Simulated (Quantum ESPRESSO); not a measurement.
**AlN, rock salt: the electronic dielectric constant against pressure**

How does ε∞, from linear response (ph.x, fixed occupations, ions clamped), follow the pressure? The symmetry of the cell is held, so distortions that would lower it, which this phase may prefer, aren't tested.

Calculated with Quantum ESPRESSO 7.5, PBEsol, GBRV 1.5 ultrasoft potentials, cutoff 680 eV, Fermi–Dirac smearing 0.02 eV, k-mesh 12×12×12, no spin polarisation, no spin-orbit coupling.

Reference cell, relaxed at zero pressure with PBEsol (Fm-3m): a = 2.8627 Å, b = 2.8627 Å, c = 2.8627 Å, α = 60.00°, β = 60.00°, γ = 60.00°.

```csv
atom,x,y,z
Al,0.0000,0.0000,0.0000
N,0.5000,0.5000,0.5000
```

| pressure (GPa) | V (Å³/atom) | ε∞ | gap (eV) |
| --- | --- | --- | --- |
| −4 | 8.426 | 5.246 | 4.303 |
| 0 | 8.294 | 5.192 | 4.449 |
| 10 | 8.005 | 5.080 | 4.785 |
| 15 | 7.877 | 5.034 | 4.941 |
| 20 | 7.758 | 4.993 | 5.083 |
| 30 | 7.544 | 4.922 | 5.029 |

**Question.** Give the ε∞ and the long-wavelength refractive index at x = 5, a row left out above (x is the first column).

Least squares with ε = e0 + e1 x + e2 x² gives e0 = 5.1936, e1 = −0.012312 and e2 = 0.0001096. At x = 5 this is 5.135, so n = √ε = 2.266. The run itself gives 5.132, so the estimate misses by 0.003; the fitted rows themselves lie up to 0.002 off the law.

Along the table the mean ε∞ doesn't follow the smallest gap simply. Semilocal functionals tend to give ε∞ too large, the k-mesh wasn't converged for it (a zone-centred mesh of this size overestimates it where the gap is small), and polar lattice vibrations add to the static constant, which isn't calculated here.

Wall times in the study that this comes from, which may hold more runs than are used here (Quantum ESPRESSO's pw.x, PBEsol, AlN, 2 atoms, k-mesh 12×12×12, cutoff 680.3 eV), all on 4 MPI ranks of Arm Neoverse V1, shared host:

| run | runs | wall time |
| --- | --- | --- |
| cell relaxation | 1 | 4.4 s |
| cell relaxation, bands at fixed density and linear response | 7 | 14 to 19 s each |

[Logs are printed without paths, hosts, clocks, repeated set-up lines and the standing remarks that a program may print on its own settings, such as how far it seeks lower states.]
